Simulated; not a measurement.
# Gaps and forces of random alloy of the diamond Si-Ge line, x = 0.25 (64 atoms) up the ladder of functionals, part 2 of 3

Wanted: a ladder of functionals for random alloy of the diamond Si-Ge line, x = 0.25 (64 atoms) at one geometry.

Kohn-Sham DFT, PBE, PAW (set soft_2), plane waves.

The cell: 48 Si and 16 Ge. The host structure and its lattice constant were typed by rule, without a check against the phase diagram. Only the Γ point is sampled, in a cell whose shortest periodic width is 11 Å.

So far. Step 3 (Functional HSE06): Forces differ from the reference by 23 meV/Å r.m.s., 6.2 % of their size; the pressure by -1.8 GPa and the gap by +0.61 eV. It took 2.7 min and 20 cycles; the reference's time can't be set against it, since the two runs asked for unlike analyses.

## (4) Functional r2SCAN (500 eV)

The meta-GGA r2SCAN uses the kinetic energy density as well as the density and its gradient. Besides, the cutoff goes from 420 to 500 eV.

This step: Kohn-Sham DFT, r2SCAN, PAW (set soft_2), plane waves.

File input.yaml:

```yaml
crystal:
  lattice:
    - [11.0835, 0.0, 0.0]
    - [0.0, 11.0835, 0.0]
    - [0.0, 0.0, 11.0835]
  atoms:
    [... the 64 atom lines of step 2 ...]
kpoints:
  mp_grid: { grid: [1, 1, 1] }
hamiltonian:
  xc: r2scan
scf:
  occupations: { method: fermi_dirac, width: 0.025 }
output:
  forces: true
  stress: true
  populations: true
  dos:
    method: { smearing: { sigma: 0.08 } }
    de: 0.1
    projected: { site_lists: { Ge: [Ge], Si: [Si] } }
  eigenvalues: true
```

On the command line:

```console
dft run input.yaml --threads 4 --pin off --max-ram 15872MiB --backend cpu --events-out ev --progress --plain --runs-dir out
```

The program printed:

```text
[...]
Crystal: 64 atoms, lattice volume = 1361.541 Å³
Basis set: ecut = 500 eV, 34505 PW (Γ), exchange–correlation on 324×324×324 points (64 copies of the dense FFT grid, shifted against one another)
Bands: 272, of which v1, the nominal top of the filled ones, is band 208 counted from 1 (207 counted from 0)
Symmetry: 1 space group operations
[...]
k-points: 1
[...]
SCF iter   1: F=—  HF=-99513.084009 eV  |F-HF|=—  |Δ(HF+E_count)|=         —  Δρ=5.69e-3  dr2=4.05e-1  dr2_τ=3.25e-1  ethr=1.77e-3  ⟨swp⟩=7.0  Hψ=1205  notcnv=0  defer=20
[...]
SCF iter   7: F=—  HF=-99513.510081 eV  |F-HF|=—  |Δ(HF+E_count)|=   1.12e-6  Δρ=6.47e-6  dr2=5.24e-7  dr2_τ=7.99e-9  ethr=1.19e-9  ⟨swp⟩=2.0  Hψ=432  notcnv=0  defer=48
SCF iter   8: F=-99513.510081 eV  HF=-99513.510081 eV  |F-HF|=1.02e-9  |Δ(HF+E_count)|=   3.46e-7  Δρ=1.61e-6  dr2=3.32e-8  dr2_τ=4.40e-10  ethr=2.40e-11  ⟨swp⟩=19.0  Hψ=1666  notcnv=0
SCF 1 converged in 8 iterations: F = -99513.510081 eV  dr2 = 3.32e-8
[...]
SCF converged after 8 iterations
Free energy (F): -99513.510081 eV
[...]
Internal energy: -99513.510081 eV  (E = F + TS)
E sigma→0 (E₀):  -99513.510081 eV
Entropy (-TS):   -0.000000 eV (-0.000 meV/atom)
Fermi energy:    6.954650 eV
[...]
Σ components = -99513.510081   (vs F -99513.510081, Δ=0.00e0)
--- Forces (eV/Å), atoms counted from 1 ---
  atom   1  Si    -0.69103476     0.68626381    -0.06716106
  atom   2  Si     0.32305866    -0.01552424     0.22887901
  atom   3  Si    -0.29217553     0.60449368    -0.60812843
  atom   4  Si    -0.17794234    -0.40187153     0.81208662
[...]
atom  64  Si    -0.20358590    -0.34585585     0.20186039
  max |Σ_I F_I| component: 9.67e-6 eV/Å
--- Stress (GPa, compression-positive) ---
       -1.544594       0.092202      -0.113649
        0.092202      -1.524482       0.122673
       -0.113649       0.122673      -1.526475
  P = ⅓ Tr σ = -1.5319 GPa (-15.319 kbar)
--- Band table (eV) ---
[...]
--- Löwdin populations: 64 sites ---
  site symbol       q [e]
     0     Si      3.9124
     1     Si      3.9418
     2     Si      3.9386
[...]
63     Si      3.9444
  spilling = 0.005236 (of n_electrons = 416.000000)
```

Elapsed: 33 s, on 4 threads of Intel Xeon Platinum 8259CL at 2.50GHz (Skylake/Cascade Lake), shared host; peak memory 3.2 GiB.

Forces differ from the reference by 29 meV/Å r.m.s., 7.9 % of their size; the pressure by -1.8 GPa and the gap by +0.20 eV. It took 33 s and 8 cycles; the reference's time can't be set against it, since the two runs asked for unlike analyses.

## (5) Functional LDA

LDA has no gradient correction and tends to overbind.

This step: Kohn-Sham DFT, LDA, PAW (set soft_2), plane waves.

input.yaml: that of step 4 with these lines changed.

```diff
@@ -10,3 +10,3 @@
 hamiltonian:
-  xc: r2scan
+  xc: lda
 scf:
```

The program printed:

```text
[...]
Crystal: 64 atoms, lattice volume = 1361.541 Å³
Basis set: ecut = 420 eV, 26745 PW (Γ)
Bands: 272, of which v1, the nominal top of the filled ones, is band 208 counted from 1 (207 counted from 0)
Symmetry: 1 space group operations
[...]
k-points: 1
[...]
SCF iter   1: F=—  HF=-96657.337809 eV  |F-HF|=—  |Δ(HF+E_count)|=         —  Δρ=3.88e-3  dr2=2.46e-1  ethr=1.77e-3  ⟨swp⟩=7.0  Hψ=1204  notcnv=0  defer=23
[...]
SCF iter   7: F=—  HF=-96657.230195 eV  |F-HF|=—  |Δ(HF+E_count)|=   6.17e-7  Δρ=5.49e-6  dr2=3.44e-7  ethr=4.53e-10  ⟨swp⟩=2.0  Hψ=432  notcnv=0  defer=48
SCF iter   8: F=-96657.230195 eV  HF=-96657.230195 eV  |F-HF|=1.95e-8  |Δ(HF+E_count)|=   3.27e-7  Δρ=1.57e-6  dr2=3.35e-8  ethr=2.40e-11  ⟨swp⟩=17.0  Hψ=1613  notcnv=0
SCF 1 converged in 8 iterations: F = -96657.230195 eV  dr2 = 3.35e-8
[...]
SCF converged after 8 iterations
Free energy (F): -96657.230195 eV
[...]
Internal energy: -96657.230150 eV  (E = F + TS)
E sigma→0 (E₀):  -96657.230172 eV
Entropy (-TS):   -0.000045 eV (-0.001 meV/atom)
Fermi energy:    6.698972 eV
[...]
Σ components = -96657.230195   (vs F -96657.230195, Δ=0.00e0)
--- Forces (eV/Å), atoms counted from 1 ---
  atom   1  Si    -0.63719220     0.62369473    -0.06433889
  atom   2  Si     0.30333103    -0.01658103     0.21740637
  atom   3  Si    -0.27462663     0.54942408    -0.55857760
  atom   4  Si    -0.15596639    -0.36657046     0.73975805
[...]
atom  64  Si    -0.18446126    -0.31305713     0.18719326
  max |Σ_I F_I| component: 9.73e-5 eV/Å
--- Stress (GPa, compression-positive) ---
       -3.515543       0.084425      -0.105130
        0.084425      -3.492674       0.113546
       -0.105130       0.113546      -3.500205
  P = ⅓ Tr σ = -3.5028 GPa (-35.028 kbar)
--- Band table (eV) ---
[...]
--- Löwdin populations: 64 sites ---
  site symbol       q [e]
     0     Si      3.9157
     1     Si      3.9445
     2     Si      3.9404
[...]
63     Si      3.9484
  spilling = 0.004661 (of n_electrons = 416.000000)
```

It took 9.4 s on 4 threads; peak memory 1.3 GiB; 33 s of CPU time.

Forces differ from the reference by 49 meV/Å r.m.s., 13 % of their size; the pressure by -3.8 GPa and the gap by -0.12 eV.

## (6) Functional HSE06, support functions

HSE06 mixes in a quarter of exact exchange at short range, which counters self-interaction, at a higher cost. Besides, the basis becomes support functions.

This step: Kohn-Sham DFT, HSE06, PAW (set soft_2), localised support functions (medium).

input.yaml, the sections that differ from step 5:

```yaml
hamiltonian:
  xc: hse06
scf:
  occupations: { method: fermi_dirac, width: 0.025 }
  eigensolver: { kind: { support_functions: { accuracy: medium } } }
  max_iter: 150
output:
  forces: true
  stress: true
  populations: true
  dos:
    method: { smearing: { sigma: 0.08 } }
    de: 0.1
    projected: { site_lists: { Ge: [Ge], Si: [Si] } }
# crystal, kpoints: as in step 5
```

The program printed:

```text
Warning: scf.eigensolver.kind.support_functions: disabling space-group detection — the functions' gradient is summed over unrotated k-points, so no spatial operation reduces the k-mesh or symmetrises the density; time reversal is kept, so that k and −k are solved as one point where they differ and the mesh holds both, and exact exchange and, on two spinor components, a DFT+U term hold to it where the run has them: [...]
settings of this run that can trade accuracy for cost: scf.eigensolver.kind.support_functions [...]
[...]
Crystal: 64 atoms, lattice volume = 1361.541 Å³
Basis set: ecut = 420 eV, 26745 PW (Γ), exchange–correlation on 150×150×150 points (8 copies of the dense FFT grid, shifted against one another)
Bands: 250, of which v1, the nominal top of the filled ones, is band 208 counted from 1 (207 counted from 0)
Symmetry: 1 space group operations
k-points: 1
[...]
Frozen-core exchange: fock
the exchange is summed on every point of a grid of 54 × 54 × 54, since by a count of pairs a coarse grid of it takes 2.03 times the work, which unasked may be 1.00. A run that takes a coarse grid, as one with more room, another radius or other atoms can, [...]
SCF iter   1: F=—  HF=-99263.477931 eV  |F-HF|=—  |Δ(HF+E_count)|=         —  Δρ=4.25e-2  dr2=2.12e1  ethr=1.00e-1
[...]
SCF iter  10: F=—  HF=-99267.842847 eV  |F-HF|=—  |Δ(HF+E_count)|=   5.25e-4  Δρ=5.48e-6  dr2=6.15e-7  ethr=1.18e-9  κ⁻¹=1.1e-7(r=8)
SCF iter  11: F=-99267.843582 eV  HF=-99267.843582 eV  |F-HF|=9.55e-8  |Δ(HF+E_count)|=   7.35e-4  Δρ=2.08e-6  dr2=5.65e-8  ethr=1.48e-10
No other occupation of the levels around the gap (1.252 eV) was tried. Of the excitations found among 13 occupied and 13 unoccupied levels over 3.22 eV the one that comes closest to being self-consistent, from an occupied level near Si atom 56 (100 % of it band 207) into an unoccupied one near Si atom 46 (100 % of it band 208), [...]
SCF 1 converged in 11 iterations: F = -99267.846812 eV  dr2 = 5.65e-8
[...]
output.dos: on the support functions the solved levels are converged up to 2.372 eV from the Fermi level, so that the curves end at 1.909 eV, below the run's highest bands: a larger scf.n_extra_bands or scf.max_iter (beside forces or a stress its default or more) can extend them
SCF converged after 11 iterations
[...]
Free energy (F): -99267.846812 eV
Frozen-core exchange: fock
[...]
Internal energy: -99267.846812 eV  (E = F + TS)
E sigma→0 (E₀):  -99267.846812 eV
Fermi energy:    6.904284 eV
[...]
Σ components = -99267.846812   (vs F -99267.846812, Δ=0.00e0)
--- Forces (eV/Å), atoms counted from 1 ---
  atom   1  Si    -0.71751908     0.73336493    -0.06907089
  atom   2  Si     0.32822557    -0.00610232     0.22287692
  atom   3  Si    -0.28969451     0.64148316    -0.64190337
  atom   4  Si    -0.19920777    -0.42234018     0.84688719
[...]
atom  64  Si    -0.22864287    -0.36694902     0.21691736
  max |Σ_I F_I| component: 3.01e-4 eV/Å
--- Stress (GPa, compression-positive) ---
       -1.546051       0.097482      -0.122649
        0.097482      -1.529189       0.132894
       -0.122649       0.132894      -1.527422
  P = ⅓ Tr σ = -1.5342 GPa (-15.342 kbar)
--- Band table (eV) ---
[...]
guard bands above this table: 22 of the run's 250 bands (output.publish_guard_bands: true publishes all)
--- Löwdin populations: 64 sites ---
  site symbol       q [e]
     0     Si      3.9273
     1     Si      3.9489
     2     Si      3.9460
[...]
63     Si      3.9508
  spilling = 0.005165 (of n_electrons = 416.000000)
[...]
```

It took 13 min on 4 threads; peak memory 9.9 GiB; 52 min of CPU time.

The program notes that the band table was not solved further than the SCF left it and it switched symmetry off.

Keys that differ from the reference: hamiltonian.xc = "hse06", support_functions.accuracy = "medium" and scf.max_iter = 150.

Forces differ from the reference by 23 meV/Å r.m.s., 6.2 % of their size; the pressure by -1.8 GPa and the gap by +0.61 eV. It took 13 min and 11 cycles; the reference's time can't be set against it, since the two runs asked for unlike analyses. The two runs also began from different starting densities, which bears on cycles and time. Against plane waves with the same functional the forces differ by 0.28 meV/Å r.m.s.

## (7) Functional PBE0

PBE0 mixes in a quarter of exact exchange at all ranges.

This step: Kohn-Sham DFT, PBE0, PAW (set soft_2), plane waves.

input.yaml, the sections that differ from step 6:

```yaml
hamiltonian:
  xc: pbe0
scf:
  occupations: { method: fermi_dirac, width: 0.025 }
output:
  forces: true
  stress: true
  populations: true
  dos:
    method: { smearing: { sigma: 0.08 } }
    de: 0.1
    projected: { site_lists: { Ge: [Ge], Si: [Si] } }
  eigenvalues: true
# crystal, kpoints: as in step 6
```

The program printed:

```text
[...]
Crystal: 64 atoms, lattice volume = 1361.541 Å³
Basis set: ecut = 420 eV, 26745 PW (Γ), exchange–correlation on 150×150×150 points (8 copies of the dense FFT grid, shifted against one another)
Bands: 272, of which v1, the nominal top of the filled ones, is band 208 counted from 1 (207 counted from 0)
Symmetry: 1 space group operations
[...]
k-points: 1
[...]
SCF iter   1: F=—  HF=-99229.789232 eV  |F-HF|=—  |Δ(HF+E_count)|=         —  Δρ=1.76e-3  dr2=6.22e-2  ethr=1.77e-3  ⟨swp⟩=8.0  Hψ=1253  notcnv=0
[...]
SCF iter   4: F=—  HF=-99229.788528 eV  |F-HF|=—  |Δ(HF+E_count)|=   6.26e-4  Δρ=7.86e-5  dr2=5.74e-5  ethr=1.43e-8  ⟨swp⟩=6.0  Hψ=1420  notcnv=0  defer=18
SCF iter   5: F=-99229.788600 eV  HF=-99229.788602 eV  |F-HF|=1.73e-6  |Δ(HF+E_count)|=   7.32e-5  Δρ=2.35e-5  dr2=1.34e-5  ethr=1.38e-8  ⟨swp⟩=4.0  Hψ=664  notcnv=0  defer=18
SCF 1 stopped early in 5 iterations: F = -99229.788600 eV  dr2 = 1.34e-5
[...]
Frozen-core exchange: fock
SCF iter   1: F=—  HF=-99276.123849 eV  |F-HF|=—  |Δ(HF+E_count)|=         —  Δρ=6.44e-3  dr2=2.50e-1  ethr=3.22e-8  ⟨swp⟩=18.0  Hψ=1908  notcnv=0
[...]
SCF iter   7: F=—  HF=-99276.169030 eV  |F-HF|=—  |Δ(HF+E_count)|=   7.93e-3  Δρ=1.85e-4  dr2=8.48e-4  ethr=2.95e-8  ⟨swp⟩=5.0  Hψ=927  notcnv=0
SCF iter   8: F=-99276.168792 eV  HF=-99276.168808 eV  |F-HF|=1.53e-5  |Δ(HF+E_count)|=   2.23e-4  Δρ=3.11e-5  dr2=5.20e-5  ethr=2.95e-8  ⟨swp⟩=4.0  Hψ=634  notcnv=0
SCF 2 stopped early in 8 iterations: F = -99276.168792 eV  dr2 = 5.20e-5
[...]
hybrid outer 1: dexx = +2.553e-1 eV, tail = 4.57e-4 eV
Frozen-core exchange: fock
SCF iter   1: F=—  HF=-99276.170477 eV  |F-HF|=—  |Δ(HF+E_count)|=         —  Δρ=4.86e-5  dr2=3.28e-5  ethr=5.49e-7  ⟨swp⟩=12.0  Hψ=774  notcnv=0
[...]
SCF iter   7: F=—  HF=-99276.170496 eV  |F-HF|=—  |Δ(HF+E_count)|=   1.07e-7  Δρ=6.84e-7  dr2=1.44e-8  ethr=1.55e-12  ⟨swp⟩=6.0  Hψ=852  notcnv=0  defer=12
SCF iter   8: F=-99276.170496 eV  HF=-99276.170496 eV  |F-HF|=9.02e-10  |Δ(HF+E_count)|=   2.97e-9  Δρ=2.22e-7  dr2=4.47e-9  ethr=1.55e-12  ⟨swp⟩=5.0  Hψ=574  notcnv=0
SCF 3 converged in 8 iterations: F = -99276.170496 eV  dr2 = 4.47e-9
[...]
Frozen-core exchange: fock
SCF iter   1: F=—  HF=-99276.170497 eV  |F-HF|=—  |Δ(HF+E_count)|=         —  Δρ=5.59e-7  dr2=4.82e-9  ethr=1.11e-10  ⟨swp⟩=20.0  Hψ=960  notcnv=6
SCF iter   2: F=-99276.170497 eV  HF=-99276.170497 eV  |F-HF|=4.51e-10  |Δ(HF+E_count)|=  4.80e-10  Δρ=1.83e-7  dr2=2.02e-9  ethr=3.23e-12 (applied; sched 1.00e-12)  ⟨swp⟩=3.0  Hψ=670  notcnv=0
SCF 4 converged in 2 iterations: F = -99276.170497 eV  dr2 = 2.02e-9
[...]
Free energy (F): -99276.170497 eV
Frozen-core exchange: fock
[...]
Internal energy: -99276.170497 eV  (E = F + TS)
E sigma→0 (E₀):  -99276.170497 eV
Fermi energy:    6.895533 eV
[...]
Σ components = -99276.170497   (vs F -99276.170497, Δ=-1.46e-11)
--- Forces (eV/Å), atoms counted from 1 ---
  atom   1  Si    -0.72201069     0.73292274    -0.06958422
  atom   2  Si     0.33243115    -0.00875019     0.22655060
  atom   3  Si    -0.29402258     0.64343566    -0.64332070
  atom   4  Si    -0.19820734    -0.42196766     0.84963138
[...]
atom  64  Si    -0.22796046    -0.36701305     0.21530447
  max |Σ_I F_I| component: 7.27e-5 eV/Å
--- Stress (GPa, compression-positive) ---
       -1.746196       0.098129      -0.123309
        0.098129      -1.729500       0.133628
       -0.123309       0.133628      -1.727695
  P = ⅓ Tr σ = -1.7345 GPa (-17.345 kbar)
--- Band table (eV) ---
[...]
--- Löwdin populations: 64 sites ---
  site symbol       q [e]
     0     Si      3.9274
     1     Si      3.9491
     2     Si      3.9463
[...]
63     Si      3.9508
  spilling = 0.005160 (of n_electrons = 416.000000)
```

Run time: 3 min. Hardware: 4 threads; peak memory 3.4 GiB.

Forces differ from the reference by 24 meV/Å r.m.s., 6.7 % of their size; the pressure by -2.0 GPa and the gap by +1.3 eV. It took 3 min and 23 cycles; the reference's time can't be set against it, since the two runs asked for unlike analyses.

## (8) Functional PBEsol

PBEsol restores the gradient expansion of exchange for slowly varying densities and usually gives shorter bonds in solids than PBE.

This step: Kohn-Sham DFT, PBEsol, PAW (set soft_2), plane waves.

input.yaml: that of step 7 with these lines changed.

```diff
@@ -10,3 +10,3 @@
 hamiltonian:
-  xc: pbe0
+  xc: pbesol
 scf:
```

The program printed:

```text
[...]
Crystal: 64 atoms, lattice volume = 1361.541 Å³
Basis set: ecut = 420 eV, 26745 PW (Γ), exchange–correlation on 150×150×150 points (8 copies of the dense FFT grid, shifted against one another)
Bands: 272, of which v1, the nominal top of the filled ones, is band 208 counted from 1 (207 counted from 0)
Symmetry: 1 space group operations
[...]
k-points: 1
[...]
SCF iter   1: F=—  HF=-97878.633442 eV  |F-HF|=—  |Δ(HF+E_count)|=         —  Δρ=1.33e-3  dr2=5.08e-2  ethr=1.77e-3  ⟨swp⟩=7.0  Hψ=1236  notcnv=0  defer=20
[...]
SCF iter   7: F=—  HF=-97878.611201 eV  |F-HF|=—  |Δ(HF+E_count)|=   2.94e-7  Δρ=3.23e-6  dr2=1.56e-7  ethr=2.40e-11  ⟨swp⟩=18.0  Hψ=1630  notcnv=0
SCF iter   8: F=-97878.611201 eV  HF=-97878.611201 eV  |F-HF|=7.28e-10  |Δ(HF+E_count)|=   1.16e-7  Δρ=8.36e-7  dr2=1.16e-8  ethr=2.40e-11  ⟨swp⟩=4.0  Hψ=892  notcnv=0
SCF 1 converged in 8 iterations: F = -97878.611201 eV  dr2 = 1.16e-8
[...]
SCF converged after 8 iterations
Free energy (F): -97878.611201 eV
[...]
Internal energy: -97878.611157 eV  (E = F + TS)
E sigma→0 (E₀):  -97878.611179 eV
Entropy (-TS):   -0.000043 eV (-0.001 meV/atom)
Fermi energy:    6.842710 eV
[...]
Σ components = -97878.611201   (vs F -97878.611201, Δ=0.00e0)
--- Forces (eV/Å), atoms counted from 1 ---
  atom   1  Si    -0.65549901     0.66478756    -0.06680256
  atom   2  Si     0.30013183    -0.00215921     0.20473321
  atom   3  Si    -0.26260415     0.57848976    -0.58584440
  atom   4  Si    -0.17964371    -0.38749303     0.76714783
[...]
atom  64  Si    -0.20781034    -0.32976901     0.20809042
  max |Σ_I F_I| component: 2.51e-6 eV/Å
--- Stress (GPa, compression-positive) ---
       -1.822338       0.092021      -0.115792
        0.092021      -1.800175       0.125313
       -0.115792       0.125313      -1.806250
  P = ⅓ Tr σ = -1.8096 GPa (-18.096 kbar)
--- Band table (eV) ---
[...]
--- Löwdin populations: 64 sites ---
  site symbol       q [e]
     0     Si      3.9215
     1     Si      3.9477
     2     Si      3.9437
[...]
63     Si      3.9514
  spilling = 0.004648 (of n_electrons = 416.000000)
```

Run time: 11 s. Hardware: 4 threads; peak memory 1.5 GiB.

Forces differ from the reference by 31 meV/Å r.m.s., 8.4 % of their size; the pressure by -2.1 GPa and the gap by -0.11 eV.

(Part 2 of 3 ends here.)

[Logs are printed without paths, hosts, clocks, repeated set-up lines and the standing remarks that a program may print on its own settings, such as how far it seeks lower states.]

[Hosts, paths, dates, database ids (printed as entryN), source tags and the programs' standing remarks are cut or masked in the printed files.]
